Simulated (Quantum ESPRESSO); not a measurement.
**Collinear magnetic orders of two Cr on Al sites of AlN, 3.11 Å apart with Quantum ESPRESSO**

Does two Cr on Al sites of AlN, 3.11 Å apart prefer parallel or opposed moments?

Main program and level: Quantum ESPRESSO 7.5; PBE; plane waves with GBRV 1.5 PBE potentials, no spin-orbit coupling.

## (1) The starting structure

The cell holds 16 atoms: 2 Cr, 6 Al and 8 N. Cell: a = 6.224 Å, b = 6.224 Å, c = 4.982 Å, α = 90.0°, β = 90.0°, γ = 120.0°. It derives from AlN.

The lattice constants of the host were typed from memory of published values.

## (2) Run 1 (ferro ++)

The signs are those of the starting moments on the seeded atoms, the atoms that are given a moment.

The input, pw.in:

```
&CONTROL
  calculation = 'scf'
  prefix = 'pwscf'
  outdir = './tmp'
  pseudo_dir = './pseudo'
  disk_io = 'nowf'
/
&SYSTEM
  ibrav = 0
  celldm(1) = 8
  nat = 16
  ntyp = 3
  ecutwfc = 40
  ecutrho = 280
  nbnd = 64
  occupations = 'smearing'
  smearing = 'fd'
  degauss = 0.00367493
  nspin = 2
  starting_magnetization(1) = 0.2857
  starting_magnetization(2) = 0
  starting_magnetization(3) = 0
/
&ELECTRONS
  conv_thr = 3.2d-08
  electron_maxstep = 150
  mixing_beta = 0.3
/
ATOMIC_SPECIES
Cr     51.9961 cr_pbe_v1.5.uspp.F.UPF
Al     26.9815 al_pbe_v1.uspp.F.UPF
N      14.0070 n_pbe_v1.2.uspp.F.UPF
CELL_PARAMETERS alat
   1.4702069249588    0.0000000000000    0.0000000000000
  -0.7351034624794    1.2732365191053    0.0000000000000
   0.0000000000000    0.0000000000000    1.1768269441107
ATOMIC_POSITIONS crystal
Cr      0.1666666700    0.3333333300    0.0000000000
Al      0.3333333300    0.1666666700    0.5000000000
N       0.1666666700    0.3333333300    0.3820000000
N       0.3333333300    0.1666666700    0.8820000000
Cr      0.1666666700    0.8333333300    0.0000000000
Al      0.3333333300    0.6666666700    0.5000000000
N       0.1666666700    0.8333333300    0.3820000000
N       0.3333333300    0.6666666700    0.8820000000
Al      0.6666666700    0.3333333300    0.0000000000
Al      0.8333333300    0.1666666700    0.5000000000
N       0.6666666700    0.3333333300    0.3820000000
N       0.8333333300    0.1666666700    0.8820000000
Al      0.6666666700    0.8333333300    0.0000000000
Al      0.8333333300    0.6666666700    0.5000000000
N       0.6666666700    0.8333333300    0.3820000000
N       0.8333333300    0.6666666700    0.8820000000
K_POINTS automatic
5 5 5 0 0 0
```

Command:

```
OMP_NUM_THREADS=1 mpirun -n 4 pw.x -nk 4 -in pw.in > pw.out
```

The program printed:

```text
Program PWSCF v.7.5 starts

     Found identity + (  0.0000 -0.5000  0.0000) symmetry
     This is a supercell, fractional translations are disabled
     Message from routine setup:
     using ibrav=0 with symmetry is DISCOURAGED, use correct ibrav instead

     K-points division:     npool     =       4
     Subspace diagonalization in iterative solution of the eigenvalue problem:

     G-vector sticks info
     --------------------
     sticks:   dense  smooth     PW     G-vecs:    dense   smooth      PW
     Sum        2677    1519    433                89175    38515    5817

     Using Slab Decomposition

     bravais-lattice index     =            0
     lattice parameter (alat)  =       8.0000  a.u.
     unit-cell volume          =    1127.8987 (a.u.)^3
     number of atoms/cell      =           16
     number of atomic types    =            3
     number of electrons       =        86.00
     number of Kohn-Sham states=           64
     kinetic-energy cutoff     =      40.0000  Ry
     charge density cutoff     =     280.0000  Ry
     scf convergence threshold =      3.2E-08
     mixing beta               =       0.3000
     number of iterations used =            8  plain     mixing
     Exchange-correlation= SLA  PW   PBE  PBE
                           (   1   4   3   4   0   0   0)

     celldm(1)=   8.000000  celldm(2)=   0.000000  celldm(3)=   0.000000
     celldm(4)=   0.000000  celldm(5)=   0.000000  celldm(6)=   0.000000

     crystal axes: (cart. coord. in units of alat)
               a(1) = (   1.470207   0.000000   0.000000 )
               a(2) = (  -0.735103   1.273237   0.000000 )
               a(3) = (   0.000000   0.000000   1.176827 )

     reciprocal axes: (cart. coord. in units 2 pi/alat)
               b(1) = (  0.680176  0.392700 -0.000000 )
               b(2) = (  0.000000  0.785400  0.000000 )
               b(3) = (  0.000000 -0.000000  0.849743 )

     PseudoPot. # 1 for Cr read from file:
     cr_pbe_v1.5.uspp.F.UPF
     Pseudo is Ultrasoft + core correction, Zval = 14.0
     Generated by new atomic code, or converted to UPF format
     Using radial grid of  857 points,  6 beta functions with:
                l(1) =   0
                l(2) =   0
                l(3) =   1
                l(4) =   1
                l(5) =   2
                l(6) =   2
     Q(r) pseudized with  8 coefficients,  rinner =    0.950   0.950   0.950
                                                       0.950   0.950

     PseudoPot. # 2 for Al read from file:
     al_pbe_v1.uspp.F.UPF
     Pseudo is Ultrasoft + core correction, Zval =  3.0
     Generated by new atomic code, or converted to UPF format
     Using radial grid of  893 points,  3 beta functions with:
                l(1) =   0
                l(2) =   1
                l(3) =   2
     Q(r) pseudized with  8 coefficients,  rinner =    0.900   0.900   0.900
                                                       0.900   0.900

     PseudoPot. # 3 for N  read from file:
     n_pbe_v1.2.uspp.F.UPF
     Pseudo is Ultrasoft + core correction, Zval =  5.0
     Generated by new atomic code, or converted to UPF format
     Using radial grid of  729 points,  4 beta functions with:
                l(1) =   0
                l(2) =   0
                l(3) =   1
                l(4) =   1
     Q(r) pseudized with  8 coefficients,  rinner =    0.900   0.900   0.900

     atomic species   valence    mass     pseudopotential
     Cr               14.00    51.99610     Cr( 1.00)
     Al                3.00    26.98150     Al( 1.00)
     N                 5.00    14.00700     N ( 1.00)

     Starting magnetic structure
     atomic species   magnetization
     Cr              0.286
     Al              0.000
     N               0.000

      2 Sym. Ops. (no inversion) found

   Cartesian axes

     site n.     atom                  positions (alat units)
         1        Cr     tau(   1) = (   0.0000000   0.4244122   0.0000000  )
         2        Al     tau(   2) = (   0.3675517   0.2122061   0.5884135  )
         3        N      tau(   3) = (   0.0000000   0.4244122   0.4495479  )
         4        N      tau(   4) = (   0.3675517   0.2122061   1.0379614  )
         5        Cr     tau(   5) = (  -0.3675517   1.0610304   0.0000000  )
         6        Al     tau(   6) = (  -0.0000000   0.8488244   0.5884135  )
         7        N      tau(   7) = (  -0.3675517   1.0610304   0.4495479  )
         8        N      tau(   8) = (  -0.0000000   0.8488244   1.0379614  )
         9        Al     tau(   9) = (   0.7351035   0.4244122   0.0000000  )
        10        Al     tau(  10) = (   1.1026552   0.2122061   0.5884135  )
        11        N      tau(  11) = (   0.7351035   0.4244122   0.4495479  )
        12        N      tau(  12) = (   1.1026552   0.2122061   1.0379614  )
        13        Al     tau(  13) = (   0.3675517   1.0610304   0.0000000  )
        14        Al     tau(  14) = (   0.7351035   0.8488244   0.5884135  )
        15        N      tau(  15) = (   0.3675517   1.0610304   0.4495479  )
        16        N      tau(  16) = (   0.7351035   0.8488244   1.0379614  )

     number of k points=    39  Fermi-Dirac smearing, width (Ry)=  0.0037
                       cart. coord. in units 2pi/alat
        k(    1) = (   0.0000000   0.0000000   0.0000000), wk =   0.0080000
        k(    2) = (   0.0000000   0.0000000   0.1699485), wk =   0.0160000
        k(    3) = (   0.0000000   0.0000000   0.3398970), wk =   0.0160000
        k(    4) = (   0.0000000   0.1570800   0.0000000), wk =   0.0320000
        k(    5) = (   0.0000000   0.1570800   0.1699485), wk =   0.0320000
        [... 34 further k-points ...]

     Dense  grid:    89175 G-vectors     FFT dimensions: (  64,  64,  54)

     Smooth grid:    38515 G-vectors     FFT dimensions: (  48,  48,  40)

     Check: negative core charge=   -0.000002
     Generating pointlists ...
     new r_m :   0.1842 (alat units)  1.4736 (a.u.) for type    1
     new r_m :   0.1842 (alat units)  1.4736 (a.u.) for type    2
     new r_m :   0.1842 (alat units)  1.4736 (a.u.) for type    3

     Initial potential from superposition of free atoms

     starting charge      83.9851, renormalised to      86.0000

     negative rho (up, down):  1.119E-03 5.852E-04
     Starting wfcs are   76 randomized atomic wfcs

     Self-consistent Calculation

     iteration #  1     ecut=    40.00 Ry     beta= 0.30
     Davidson diagonalization with overlap
     ethr =  1.00E-02,  avg # of iterations =  4.0

     negative rho (up, down):  0.000E+00 2.823E-03

     total energy              =    -552.95355080 Ry
     estimated scf accuracy    <       3.85357990 Ry

     total magnetization       =     6.00 Bohr mag/cell
     absolute magnetization    =     6.26 Bohr mag/cell

     iteration #  2     ecut=    40.00 Ry     beta= 0.30
     Davidson diagonalization with overlap
     ethr =  4.48E-03,  avg # of iterations =  2.0

     negative rho (up, down):  0.000E+00 3.964E-03

     total energy              =    -553.38272876 Ry
     estimated scf accuracy    <       0.55819317 Ry

     total magnetization       =     6.00 Bohr mag/cell
     absolute magnetization    =     6.52 Bohr mag/cell

     iteration #  3     ecut=    40.00 Ry     beta= 0.30
     Davidson diagonalization with overlap
     ethr =  6.49E-04,  avg # of iterations =  3.9

     negative rho (up, down):  0.000E+00 5.035E-03

     total energy              =    -553.48122436 Ry
     estimated scf accuracy    <       0.24336166 Ry

     total magnetization       =     6.00 Bohr mag/cell
     absolute magnetization    =     6.37 Bohr mag/cell

     [... further iterations left out ...]

     iteration #  9     ecut=    40.00 Ry     beta= 0.30
     Davidson diagonalization with overlap
     ethr =  2.26E-08,  avg # of iterations =  2.0

     negative rho (up, down):  0.000E+00 7.217E-03

     total energy              =    -553.51899135 Ry
     estimated scf accuracy    <       0.00000324 Ry

     total magnetization       =     6.00 Bohr mag/cell
     absolute magnetization    =     6.39 Bohr mag/cell

     iteration # 10     ecut=    40.00 Ry     beta= 0.30
     Davidson diagonalization with overlap
     ethr =  3.77E-09,  avg # of iterations =  2.1

     negative rho (up, down):  0.000E+00 7.212E-03

     total energy              =    -553.51899286 Ry
     estimated scf accuracy    <       0.00000105 Ry

     total magnetization       =     6.00 Bohr mag/cell
     absolute magnetization    =     6.39 Bohr mag/cell

     iteration # 11     ecut=    40.00 Ry     beta= 0.30
     Davidson diagonalization with overlap
     ethr =  1.22E-09,  avg # of iterations =  2.0

     negative rho (up, down):  0.000E+00 7.211E-03

     total energy              =    -553.51899349 Ry
     estimated scf accuracy    <       0.00000010 Ry

     total magnetization       =     6.00 Bohr mag/cell
     absolute magnetization    =     6.39 Bohr mag/cell

     iteration # 12     ecut=    40.00 Ry     beta= 0.30
     Davidson diagonalization with overlap
     ethr =  1.13E-10,  avg # of iterations =  2.0

     negative rho (up, down):  0.000E+00 7.210E-03

     Magnetic moment per site  (integrated on atomic sphere of radius R)
     atom   1 (R=0.184)  charge= 10.7308  magn=  2.1200
     atom   2 (R=0.184)  charge=  0.4627  magn=  0.0119
     atom   3 (R=0.184)  charge=  4.1683  magn=  0.0059
     atom   4 (R=0.184)  charge=  4.1569  magn= -0.0347
     atom   5 (R=0.184)  charge= 10.7308  magn=  2.1200
     atom   6 (R=0.184)  charge=  0.4627  magn=  0.0119
     atom   7 (R=0.184)  charge=  4.1683  magn=  0.0059
     atom   8 (R=0.184)  charge=  4.1569  magn= -0.0347
     atom   9 (R=0.184)  charge=  0.4628  magn=  0.0152
     atom  10 (R=0.184)  charge=  0.4632  magn=  0.0070
     atom  11 (R=0.184)  charge=  4.1786  magn=  0.0051
     atom  12 (R=0.184)  charge=  4.1718  magn=  0.0150
     atom  13 (R=0.184)  charge=  0.4628  magn=  0.0152
     atom  14 (R=0.184)  charge=  0.4632  magn=  0.0070
     atom  15 (R=0.184)  charge=  4.1786  magn=  0.0051
     atom  16 (R=0.184)  charge=  4.1718  magn=  0.0150

     End of self-consistent calculation

     [... lines left out ...]
     the Fermi energy is    11.2044 ev

!    total energy              =    -553.51899381 Ry
     estimated scf accuracy    <       0.00000002 Ry
     smearing contrib. (-TS)   =      -0.00176117 Ry
     internal energy E=F+TS    =    -553.51723264 Ry

     The total energy is F=E-TS. E is the sum of the following terms:
     one-electron contribution =    -283.24143741 Ry
     hartree contribution      =     188.77709817 Ry
     xc contribution           =    -115.45192579 Ry
     ewald contribution        =    -343.60096761 Ry

     total magnetization       =     6.00 Bohr mag/cell
     absolute magnetization    =     6.39 Bohr mag/cell

     convergence has been achieved in  12 iterations

=------------------------------------------------------------------------------=
   JOB DONE.
=------------------------------------------------------------------------------=
```

The job ended after 1.7 min (4 MPI ranks of AMD EPYC 7B13 (Zen 3), shared host; peak memory 0.98 GiB; 6.9 min of CPU time).

Spin moment in the atom's sphere by atom:

```csv
atom,spin moment in the atom's sphere (μB)
Cr1,2.12
Al2,0.01
N3,0.01
N4,-0.03
Cr5,2.12
Al6,0.01
N7,0.01
N8,-0.03
Al9,0.02
Al10,0.01
N11,0.01
N12,0.01
Al13,0.02
Al14,0.01
N15,0.01
N16,0.01
```

Numbers from this step:

```yaml
smearing_term_ts: 0.02396 eV
magnetization: 5.999 μB
absolute_magnetization: 6.387 μB
final_state: ferromagnetic
```

Spin density in the ac plane at fractional y = 0.333, with atoms of Cr and N and Al within 0.2 Å of it.

Ten even steps from '_' (-0.1 e/Å³) to '@' (2.8 e/Å³), each cell a mean:
```
__::####--________________________
____......________________________
__________________________________
__________________________________
__________________________________
__________________________________
__________________________________
__________________________________
__________________________________
__________________________________
__________________________________
__..----::________________________
__--@@@@--________________________
```
Columns run along a (6.2 Å), rows up along c (5.0 Å). Atoms in or near the plane, at fractional coordinates: Cr at (0.17, 0.00), N at (0.17, 0.38), Al at (0.67, 0.00), N at (0.67, 0.38).

Valence density in the ac plane at fractional y = 0.333, with atoms of Cr and N and Al within 0.2 Å of it. It is the smooth field of the valence electrons, not physical close to the nuclei.

Ten steps, logarithmic in the rise over the least value, from '_' (0 e/Å³) to '@' (12 e/Å³), each cell a mean:
```
--##@@@@%%==----::::__..__..::----
::==****==------::::______::::----
............::::::..______..::::::
____________......__________......
____......__________......________
..::----::..____..::------::..____
::==****++--..__::--++**++==::....
--++####**--....::==**##**++::....
--++**##++--..__..==**##**==::__..
..--++++==::____..::==++==--..____
..--====--..______..::--::..______
::++%%%%**::..____..______________
--##@@@@%%==::::....__--......::::
```
Columns run along a (6.2 Å), rows up along c (5.0 Å). Atoms in or near the plane, at fractional coordinates: Cr at (0.17, 0.00), N at (0.17, 0.38), Al at (0.67, 0.00), N at (0.67, 0.38).

[end of part 1 of 2]

[Logs and program files are shortened in this print: banners, set-up blocks, solver, clock and traceback lines can be left out without a mark of their own.]

[Logs are printed without paths, hosts, clocks, repeated set-up lines and the standing remarks that a program may print on its own settings, such as how far it seeks lower states.]

[Hosts, paths, dates, database ids (printed as entryN), source tags and the programs' standing remarks are cut or masked in the printed files.]

[Where a cell is said to come from a database of computed structures, the database is the Materials Project.]
